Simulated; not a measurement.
## Quasiparticle gap of GaS/GaS (GaSe type multilayer)

How far does one-shot GW move the PBE gap of GaS/GaS (GaSe type multilayer)?

Program: an electronic-structure code. Level of theory: PBE, then G0W0 on it, plane waves, PAW. Results are calculated unless marked as measured.

### Step 1. The structure

The cell holds 8 atoms: 4 Ga and 4 S. Cell: a = 3.593 Å, b = 3.593 Å, c = 47.900 Å, α = 90.0°, β = 90.0°, γ = 120.0°. Regions: layer 1 (GaS), 4 atoms (2 Ga and 2 S); layer 2 (GaS), 4 atoms (2 Ga and 2 S). Vacuum lies along c.

The structure was relaxed with PBE-D3(BJ). The runs that relaxed it are not among those shown. The Coulomb interaction is cut off across the vacuum.

### Step 2. Bands along the symmetry lines

Levels along a band path and on the mesh show where this functional puts the band edges.

This step: DFT, PBE, plane waves, PAW; PAW set soft_1.

File input.yaml:

```yaml
crystal:
  lattice:
    - [3.592628867, 0.0, 0.0]
    - [-1.7963144335, 3.1113078652, 0.0]
    - [0.0, 0.0, 47.9]
  atoms:
    - { symbol: Ga, position: [0.3333333333, 0.6666666667, 0.444875124] }
    - { symbol: Ga, position: [0.3333333333, 0.6666666667, 0.393736938] }
    - { symbol: S, position: [0.6666666667, 0.3333333333, 0.467582251] }
    - { symbol: S, position: [0.6666666667, 0.3333333333, 0.3709468182] }
    - { symbol: Ga, position: [0.6666666667, 0.3333333333, 0.606263062] }
    - { symbol: Ga, position: [0.6666666667, 0.3333333333, 0.555124876] }
    - { symbol: S, position: [0.3333333333, 0.6666666667, 0.6290531818] }
    - { symbol: S, position: [0.3333333333, 0.6666666667, 0.532417749] }
  periodic: [true, true, false]
kpoints:
  mp_grid: { grid: [6, 6, 1] }
  band_path:
    path:
      - [0, 0, 0]
      - [0.5, 0, 0]
      - [0.3333333333333, 0.3333333333333, 0]
      - [0, 0, 0]
    npoints: 10
hamiltonian:
  xc: pbe
  pseudopotentials: { kind: paw, paw: { folder: soft_1 } }
scf:
  occupations: { method: fermi_dirac, width: 0.02 }
  n_extra_bands: 6
output:
  eigenvalues: true
  write_density: true
  write_potential: true
  elf: true
  volumetric_format: npy
```

On the command line:

```sh
$ dft run input.yaml --threads 3 --pin off --max-ram 92160MiB --backend cuda --events-out ev --progress --plain --runs-dir out --devices 1 --max-vram 13GiB
```

Numbers of over 12 decimals in the logs are rounded to 6 here.

Output:

```text
scf.n_extra_bands = 6 over 38 filled bands (N_el = 76.0): the run solves 44 bands
GPUs: using 1 of 1 available (devices: 1).
Engine: dft, x86_64-unknown-linux-gnu
Pseudopotentials: kind: paw
Pseudopotential: Ga, paw, valence charge 13, recommended cutoff 420 eV (normal), soft_1/Ga.paw
Pseudopotential: S, paw, valence charge 6, recommended cutoff 420 eV (normal), soft_1/S.paw
Functional definition: PBE
  parameter kappa = 0.804
  parameter beta = 0.066725
  exchange = pbe_x(kappa = kappa, mu = beta*pi^2/3)
  correlation = pbe_c(beta = beta)
device memory: the entry about to start is reckoned to put 5.9 GiB on a device that reports 61.9 GiB free (of which the cap on the GPU budget leaves the run 13.0 GiB)
GPU FFT provider: cuFFT
GPU libraries: cuBLAS 13.8.2, cuFFT 12.4.0, cuSOLVER 12.3.4
Crystal: 8 atoms, lattice volume = 535.415 Å³
Basis set: ecut = 420 eV, 10265 PW (Γ)
Bands: 44, of which v1, the nominal top of the filled ones, is band 38 counted from 1 (37 counted from 0)
Symmetry: 12 space group operations
Space group: P-3m1 (ITA 164), of the structure as read, at distance tolerance 8.1e-5 Å
k-points: 7 of 36
Non-local potential: Ga, projectors of the file, l = 0: 2, l = 1: 2, l = 2: 3, l = 3: 1
Non-local potential: S, projectors of the file, l = 0: 2, l = 1: 2, l = 2: 1
PAW form: soft (Blöchl's): semilocal exchange-correlation on the pseudo side does not see the compensation charge
PAW one-centre angular grid: Ga, 590 points (default); XC on 64 Gauss nodes
PAW one-centre angular grid: S, 110 points (default); XC on 64 Gauss nodes
Initial density: superposition of atomic densities (neutral atoms: chi_scale 0, normalization atom)
Initial wavefunctions: pseudopotential atomic-orbital guess
GPU buffer pool allocated for 202500 grid points (all kernels)
GPU transforms: local potential and band sums: pruned to the plane-wave sphere, on 25×25×324
Functional: x = pbe(κ = 0.804, μ = 0.219515), c = pbe(β = 0.066725)
SCF iter   1: F=—  HF=-18746.404907 eV  |F-HF|=—  |Δ(HF+E_count)|=         —  Δρ=2.49e-2  dr2=3.78e0  ethr=3.10e-3  ⟨swp⟩=12.6  Hψ=1878  notcnv=0
preconditioner: auto → Resta (q_TF=auto, 1.971 Å⁻¹)  ε∞=2.1  [insulator: Δε(μ)=2.366 eV  Ē_g=13.326 eV  σ=0.020 eV  W_gap=1.00  n_scr=30 (ndim 8)  ℏωp=14.0 eV  f_vac=0.665  D(μ)=0.00/eV (n_scr^D=0)  ε∞_Penn≈2.1  vacuum switching on, ρ_ref=1.3e-2 e/Å³]
SCF iter   2: F=—  HF=-18745.589180 eV  |F-HF|=—  |Δ(HF+E_count)|=   8.16e-1  Δρ=1.31e-2  dr2=7.18e-1  ethr=3.10e-3  ⟨swp⟩=4.9  Hψ=817  notcnv=0  defer=14
SCF iter   3: F=—  HF=-18745.540989 eV  |F-HF|=—  |Δ(HF+E_count)|=   4.82e-2  Δρ=5.66e-3  dr2=1.60e-1  ethr=9.45e-4  ⟨swp⟩=4.1  Hψ=670  notcnv=0  defer=14
SCF iter   4: F=—  HF=-18745.531348 eV  |F-HF|=—  |Δ(HF+E_count)|=   9.64e-3  Δρ=1.58e-3  dr2=9.52e-3  ethr=2.11e-4  ⟨swp⟩=3.6  Hψ=722  notcnv=0  defer=14
SCF iter   5: F=—  HF=-18745.532157 eV  |F-HF|=—  |Δ(HF+E_count)|=   8.09e-4  Δρ=4.05e-4  dr2=2.81e-3  ethr=1.25e-5  ⟨swp⟩=3.0  Hψ=800  notcnv=0  defer=14
SCF iter   6: F=—  HF=-18745.531763 eV  |F-HF|=—  |Δ(HF+E_count)|=   3.94e-4  Δρ=1.98e-4  dr2=5.22e-4  ethr=3.70e-6  ⟨swp⟩=2.6  Hψ=625  notcnv=0  defer=14
SCF iter   7: F=—  HF=-18745.531884 eV  |F-HF|=—  |Δ(HF+E_count)|=   1.21e-4  Δρ=9.43e-5  dr2=8.83e-5  ethr=6.86e-7  ⟨swp⟩=3.6  Hψ=636  notcnv=0  defer=14
SCF iter   8: F=—  HF=-18745.532074 eV  |F-HF|=—  |Δ(HF+E_count)|=   1.91e-4  Δρ=3.11e-5  dr2=7.73e-6  ethr=1.16e-7  ⟨swp⟩=2.9  Hψ=644  notcnv=0  defer=14
SCF iter   9: F=—  HF=-18745.532082 eV  |F-HF|=—  |Δ(HF+E_count)|=   7.54e-6  Δρ=5.92e-6  dr2=3.40e-7  ethr=1.02e-8  ⟨swp⟩=3.0  Hψ=662  notcnv=0  defer=14
SCF iter  10: F=-18745.532082 eV  HF=-18745.532082 eV  |F-HF|=1.99e-9  |Δ(HF+E_count)|=   2.02e-7  Δρ=1.43e-6  dr2=1.13e-8  ethr=1.32e-10  ⟨swp⟩=16.3  Hψ=1327  notcnv=0
SCF 1 converged in 10 iterations: F = -18745.532082 eV  dr2 = 1.13e-8
  greatest PAW one-centre occupation: 0.995 electrons in one spin orbital (limit 2), on the Ga atom at site 4 (counted from 0), in its partial waves of l = 2
device memory: the entry about to start is reckoned to put 4.2 GiB on a device that reports 69.3 GiB free (of which the cap on the GPU budget leaves the run 13.0 GiB)
NSCF: frozen V_eff on 31 k-points
WARN: The output density's exchange-correlation potential varies sharply where the density is thin. Do not read a vacuum level from v_tot or v_xc, or from such a field of the output density. On a cell that repeats whose density bears no net charge and no dipole along the vacuum's axis use v_es (v_loc + v_h of the components); under efield.dipole_correction with no amplitude use v_es + v_field, which holds any externa [...]
SCF converged after 10 iterations
Free energy (F): -18745.532082 eV
Harris-Foulkes:  -18745.532082 eV  (|F-HF|=1.99e-9)
Internal energy: -18745.532082 eV  (E = F + TS)
E sigma→0 (E₀):  -18745.532082 eV
Fermi energy:    -4.923382 eV
--- Per-component energies (eV) ---
  E_band       = -1219.071115
  E_kinetic    = 867.848832
  E_local      = -339622.513348  (includes V_loc(G=0)·N_el)
  E_nonlocal   = -233.489173
  E_hartree    = 169994.447970
  E_xc         = -607.604024
  E_vxc        = -552.841357  (∫ρ·V_xc dr)
  E_paw        = -10400.406274  (= ΣΔE_a)
  E_vpaw       = -1666.974206  (= ΣTr[D̂ρ^β])
  E_aug_tail   = -0.000848  (compensation charges beyond the density's cutoff)
  E_ewald      = 161256.184782
  E_smearing   = -0.000000  (= −TS)
  E_closure    = 0.000000  (closes the sum)
  Σ components = -18745.532082   (vs F -18745.532082, Δ=0.00e0)
--- Band table (eV; the first three rows and the last of 7) ---
  k-point 0: bands = [... 34 lower, -6.9813, -6.9813, -6.6793, -5.9757, -3.7800, -3.4101, -2.6731, -2.5627, ... 2 higher]
  k-point 1: bands = [... 34 lower, -7.3746, -7.3232, -6.4376, -6.0029, -2.7709, -2.6496, -2.4260, -2.2781, ... 2 higher]
  k-point 2: bands = [... 34 lower, -7.9604, -7.8935, -6.7342, -6.6838, -3.6348, -3.3630, -3.1514, -2.9552, ... 2 higher]
  k-point 6: bands = [... 34 lower, -7.9200, -7.9200, -7.5324, -7.5324, -3.6711, -3.4074, -2.3834, -2.3834, ... 2 higher]
```

Elapsed: 6.8 s, on 1 × NVIDIA H100 80GB HBM3 (shared by 6 runs) with 3 threads of AMD EPYC 7R13 (Zen 3), shared host; peak memory 1 GiB.

This step gave:

* filled bands: 38
* gap: 2.079 eV
* valence top at: k = (0.100, 0.000, 0.000)
* conduction bottom at: M
* least direct gap: 2.196 eV
* cell height: 47.9 Å
* thickness between outer atoms: 12.36 Å
* ionisation potential (top face): 5.947 eV
* electron affinity (top face): 3.868 eV

Over mesh and path the gap is 2.079 eV, from k = (0.100, 0.000, 0.000) to k = (0.500, 0.000, 0.000). The least direct gap found is 2.196 eV, at k = Γ. On the 6×6×1 mesh alone the same run gives 2.108 eV, so that mesh misses an edge of PBE: 2.108 − 2.079 = +0.029 eV. The program's warnings for this run: xc potential rough in thin density.

The electronic bands at the labelled points (eV, zero at the top of the highest nominally filled band):

| point | band 35 | band 36 | band 37 | band 38 | band 39 | band 40 | band 41 | band 42 |
| --- | --- | --- | --- | --- | --- | --- | --- | --- |
| Γ | -1.03 | -1.03 | -0.73 | -0.03 | 2.17 | 2.54 | 3.27 | 3.38 |
| halfway | -1.74 | -1.68 | -0.51 | -0.30 | 2.80 | 3.00 | 3.22 | 3.26 |
| M | -2.19 | -2.05 | -1.66 | -1.40 | 2.08 | 2.24 | 2.37 | 2.62 |
| halfway | -2.10 | -1.93 | -1.61 | -1.39 | 2.65 | 2.66 | 3.04 | 3.34 |
| K | -1.97 | -1.97 | -1.59 | -1.59 | 2.28 | 2.54 | 3.56 | 3.56 |
| halfway | -2.27 | -2.17 | -0.52 | -0.43 | 3.37 | 3.49 | 3.62 | 3.72 |
| Γ | -1.03 | -1.03 | -0.73 | -0.03 | 2.17 | 2.54 | 3.27 | 3.38 |

Valence density in the ca plane at fractional y = 0.333, with atoms of S and Ga within 0.2 Å of it. It is the smooth field of the valence electrons, not physical close to the nuclei.

Ten even steps from '0' (0.0 e/Å³) to '9' (1.1 e/Å³), each cell a mean:
```
00000000000000000013565311000013565310000122
00000000000000000137999520000024899831000014
00000000000000000159638620000025935951000018
00000000000000000149869620000025967951000016
00000000000000000025897420000013788520000113
00000000000000000001333211000112333200000122
00000000000000000000111211101112111000001233
00000000000000000000011221111122110000001233
00000000000000000001122211000112221100001223
```
Columns run along c (16.0 Å, from fractional 0.22 to 0.55 of the cell), rows up along a (3.6 Å). Atoms in or near the plane, at fractional coordinates: S at (0.47, 0.67), S at (0.37, 0.67).

Electrostatic potential energy in the ca plane at fractional y = 0.333, with atoms of S and Ga within 0.2 Å of it. With pseudopotentials it is smooth inside the atoms' cores, unlike the true potential.

Values in eV, 5 rows by 16 columns, each cell a mean:
```
  0   0   0   0   0   0  -3 -24 -12  -3  -3 -11 -25  -3  -1  -8
  0   0   0   0   0   0  -6 -41 -24  -2  -2 -22 -41  -8  -1  -9
  0   0   0   0   0   0  -3 -26 -13  -3  -3 -12 -27  -4  -1  -8
  0   0   0   0   0   0  -1  -4  -8  -6  -5  -9  -4  -1  -2  -7
  0   0   0   0   0   0  -1  -4  -9  -6  -6  -9  -4  -1  -2  -7
```
Columns run along c (16.0 Å, from fractional 0.22 to 0.55 of the cell; values clipped at the 3rd and 97th percentile), rows up along a (3.6 Å). Atoms in or near the plane, at fractional coordinates: S at (0.47, 0.67), S at (0.37, 0.67).

### Step 3. The quasiparticle correction

G0W0 replaces the xc potential by a self-energy built once from the orbitals of the start. Levels are corrected in the window of bands that the input names, at points of the mesh.

This step: G0W0 on PBE, plane waves, PAW; PAW set soft_1.

input.yaml, the sections that differ from step 2:

```yaml
kpoints:
  mp_grid: { grid: [6, 6, 1] }
scf:
  occupations: { method: fixed }
  convergence: { dr2_threshold: 1.0e-10 }
gw:
  n_empty_bands: 712
  ecut_chi: 70.0
  qp_bands: [v2, c2]
  qp_kpoints: band_edges
  screening: { model: contour_deformation }
# crystal, hamiltonian: as in step 2
# output: removed
```

Output:

```text
GPUs: using 1 of 1 available (devices: 1).
[...]
GPU FFT provider: cuFFT
GPU libraries: cuBLAS 13.8.2, cuFFT 12.4.0, cuSOLVER 12.3.4
Crystal: 8 atoms, lattice volume = 535.415 Å³
Basis set: ecut = 420 eV, 10265 PW (Γ)
Bands: 46, of which v1, the nominal top of the filled ones, is band 38 counted from 1 (37 counted from 0)
Symmetry: 12 space group operations
[...]
k-points: 7 of 36
[...]
GPU buffer pool allocated for 202500 grid points (all kernels)
[...]
SCF iter   1: F=—  HF=-18746.400884 eV  |F-HF|=—  |Δ(HF+E_count)|=         —  Δρ=2.49e-2  dr2=3.77e0  ethr=3.10e-3  ⟨swp⟩=6.9  Hψ=1454  notcnv=0  defer=38
[...]
SCF iter  13: F=-18745.532082 eV  HF=-18745.532082 eV  |F-HF|=3.64e-11  |Δ(HF+E_count)|=  3.46e-10  Δρ=7.31e-8  dr2=5.39e-11  ethr=1.00e-12  ⟨swp⟩=20.4  Hψ=1910  notcnv=0
SCF 1 converged in 13 iterations: F = -18745.532082 eV  dr2 = 5.39e-11
[...]
NSCF: frozen V_eff on 7 k-points
the band table was solved once the SCF had ended and its energy, with any forces and stress, was formed, with the checks that follow a solve (1717 applications of the Hamiltonian). They found nothing against the state; the energy, forces and stress were not computed again (output.eigenvalues in the input reference)
[...]
G₀W₀ screening: q 1/7
[... further progress lines ...]
SCF converged after 13 iterations
Free energy (F): -18745.532082 eV
[...]
Internal energy: -18745.532082 eV  (E = F + TS)
E sigma→0 (E₀):  -18745.532082 eV
Fermi energy:    -5.975696 eV
[...]
--- Band table (eV; the first three rows and the last of 7) ---
  k-point 0: bands = [... 34 lower, -6.9813, -6.9813, -6.6793, -5.9757, -3.7800, -3.4101, -2.6731, -2.5627, ... 4 higher]
  k-point 1: bands = [... 34 lower, -7.3746, -7.3232, -6.4376, -6.0029, -2.7709, -2.6497, -2.4260, -2.2781, ... 4 higher]
  k-point 2: bands = [... 34 lower, -7.9604, -7.8935, -6.7342, -6.6839, -3.6348, -3.3630, -3.1514, -2.9552, ... 4 higher]
  k-point 6: bands = [... 34 lower, -7.9201, -7.9201, -7.5324, -7.5324, -3.6711, -3.4074, -2.3835, -2.3835, ... 4 higher]
  ° read free of the cell's end (the report's vacuum.weakly_bound_levels)
--- G₀W₀: contour deformation, 6 samples at zero and on the imaginary axis and 2 off it, 36 q-points, 712 empty bands' worth ---
  eigenvalues of the whole cell's RPA ε∞ on this k-mesh (on a slab, of 1 + 4πα/V) = 1.2576, 2.8922, 2.8922; static W/v taken at q = 0 is 0.478215
  bands read: the sum over 750 bands ends inside a degenerate multiplet in 1 slot, whose members it reads at an even weight; the widest, k=6: bands 750 to 751 (counted from 1) at 1/2 each
  gw.qp_kpoints: band_edges: 6 of 7 stored k-points solved, in 1 pass; an edge of the gap read off the rows below is read off those points alone
    valence top: of the k-points left out ik 5 came nearest to being solved in a further pass, in band 38 (counted from 1, as in the quasiparticle table): it holds the edge there only if its correction is more favourable than any solved in that band by at least 1.103 eV; those differ by 0.139 eV
    conduction bottom: of the k-points left out ik 5 came nearest to being solved in a further pass, in band 39 (counted from 1, as in the quasiparticle table): it holds the edge there only if its correction is more favourable than any solved in that band by at least 0.596 eV; those differ by 0.519 eV
    ik  band        ε_KS         Σx   Σc(E_QP)       V_xc       Z   E_QP_lin       E_QP  E_QP is
     0    37     -6.6793   -16.3316     1.7112   -13.9073  0.7579    -7.4016    -7.3924  root
     0    38     -5.9757   -16.8254     1.4909   -14.7570  0.7636    -6.5578    -6.5531  root
     0    39     -3.7800   -10.2725    -3.4882   -14.5124  0.7867    -3.0211    -3.0283  root
     0    40     -3.4101   -10.4510    -3.5671   -14.8318  0.7811    -2.5873    -2.5965  root
     1    37     -6.4376   -16.5751     1.6719   -14.2183  0.7608    -7.1301    -7.1225  root
     1    38     -6.0029   -17.1177     1.5829   -14.9332  0.7627    -6.6096    -6.6045  root
     1    39     -2.7709   -10.6177    -3.7177   -15.2038  0.7745    -1.8906    -1.9026  root
     1    40     -2.6497   -10.4177    -3.7705   -15.0703  0.7736    -1.7545    -1.7675  root
     2    37     -6.7342   -16.6506     1.6885   -14.2952  0.7596    -7.4085    -7.4011  root
     2    38     -6.6839   -16.7473     1.6796   -14.3998  0.7601    -7.3591    -7.3518  root
     2    39     -3.6348    -7.6107    -3.4559   -11.5265  0.7918    -3.1721    -3.1748  root
     2    40     -3.3630    -7.9485    -3.4945   -11.9548  0.7869    -2.8475    -2.8512  root
     3    37     -7.6074   -15.9461     1.8427   -13.3550  0.7534    -8.3678    -8.3556  root
     3    38     -7.3457   -16.1116     1.7351   -13.6616  0.7584    -8.0706    -8.0607  root
     3    39     -3.8677    -8.2063    -3.3006   -11.9198  0.7895    -3.4526    -3.4548  root
     3    40     -3.7100    -8.9283    -3.4432   -13.0119  0.7885    -3.0644    -3.0696  root
     4    37     -6.4656   -16.8362     1.6616   -14.5131  0.7611    -7.1339    -7.1270  root
     4    38     -6.3732   -17.0553     1.6740   -14.7444  0.7607    -7.0163    -7.0100  root
     4    39     -2.5796    -8.1099    -3.6373   -12.2988  0.7801    -2.0230    -2.0281  root
     4    40     -2.4581    -8.4551    -3.6788   -12.7294  0.7767    -1.8563    -1.8626  root
     6    37     -7.5324   -16.4076     1.8297   -13.8615  0.7581    -8.2583    -8.2488  root
     6    38     -7.5324   -16.4076     1.8297   -13.8615  0.7581    -8.2583    -8.2488  root
     6    39     -3.6711    -7.1624    -3.2940   -10.8055  0.7902    -3.3204    -3.3220  root
     6    40     -3.4074    -7.5334    -3.3528   -11.2721  0.7858    -3.0195    -3.0216  root
```

Wall time 55 s (1 × NVIDIA H100 80GB HBM3 (shared by 6 runs) with 3 threads); peak memory 3 GiB.

Numbers from this step:

```
bands summed                                    : 750
plane waves in the screening matrix             : 755
q-points in the mesh                            : 36
G0W0 gap over the corrected points              : 3.098 eV
k of the valence top                            : 0, 0, 0
k of the conduction bottom                      : 0, -0.5, 0
starting gap on the mesh                        : 2.108 eV
Z at the valence top                            : 0.7636
Z at the conduction bottom                      : 0.7895
least direct G0W0 gap over the corrected points : 3.525 eV
```

Over 6 of 7 irreducible mesh points the G0W0 gap is 3.098 eV, from k = Γ to k = (0.000, -0.500, 0.000). The PBE gap of this run on the mesh is 2.108 eV. The two states that bound the G0W0 gap lie that far apart at the start, so the correction of the gap is 3.098 − 2.108 = +0.990 eV.

Labels follow the order of the start: v1 is the top filled band, c1 the lowest empty one; levels that stay degenerate share a row, the window can cut a multiplet, doubted levels are not marked in this list, bands outside the window were not corrected, and the list may be a part of the corrected levels. Levels before and after the correction, in eV, zero at the valence-band top of each column:

```csv
,conduction bottom,valence top
Kohn-Sham,2.11,0.00
G0W0,3.10,0.00
```

```csv
,level,occupation,energy (eV)
Kohn-Sham,Γ v2,2,-0.704
Kohn-Sham,Γ v1,2,0.000
Kohn-Sham,Γ c1,0,2.196
Kohn-Sham,Γ c2,0,2.566
Kohn-Sham,(0 -0.5 0) v2,2,-1.632
Kohn-Sham,(0 -0.5 0) v1,2,-1.370
Kohn-Sham,(0 -0.5 0) c1,0,2.108
Kohn-Sham,(0 -0.5 0) c2,0,2.266
G0W0,Γ v2,2,-0.839
G0W0,Γ v1,2,0.000
G0W0,Γ c1,0,3.525
G0W0,Γ c2,0,3.957
G0W0,(0 -0.5 0) v2,2,-1.802
G0W0,(0 -0.5 0) v1,2,-1.508
G0W0,(0 -0.5 0) c1,0,3.098
G0W0,(0 -0.5 0) c2,0,3.484
```

The parts of the quasiparticle energy for the two states that bound the G0W0 gap, in eV on the run's own scale (QP = start + Σx + Σc − Vxc, with Σc at the quasiparticle energy):

| edge | k | band | start | Σx | Σc | Vxc | Z | QP |
| --- | --- | --- | --- | --- | --- | --- | --- | --- |
| valence top | Γ | 38 | −5.976 | −16.825 | 1.491 | −14.757 | 0.764 | −6.553 |
| conduction bottom | (0.000, -0.500, 0.000) | 39 | −3.868 | −8.206 | −3.301 | −11.920 | 0.789 | −3.455 |

(Continued in part 2 of 2.)

[Paths, hosts, dates, memory and timing lines, banners, echoed tables and standing remarks are left out of the program output.]

[Logs are printed without paths, hosts, clocks, repeated set-up lines and the standing remarks that a program may print on its own settings, such as how far it seeks lower states.]

[Runs of the session that timed out or met a known fault of the program may be left out.]

[Cells called generated may have been cut or substituted from an entry of the Crystallography Open Database or the Materials Project.]

[Hosts, paths, dates, database ids (printed as entryN), source tags and the programs' standing remarks are cut or masked in the printed files.]
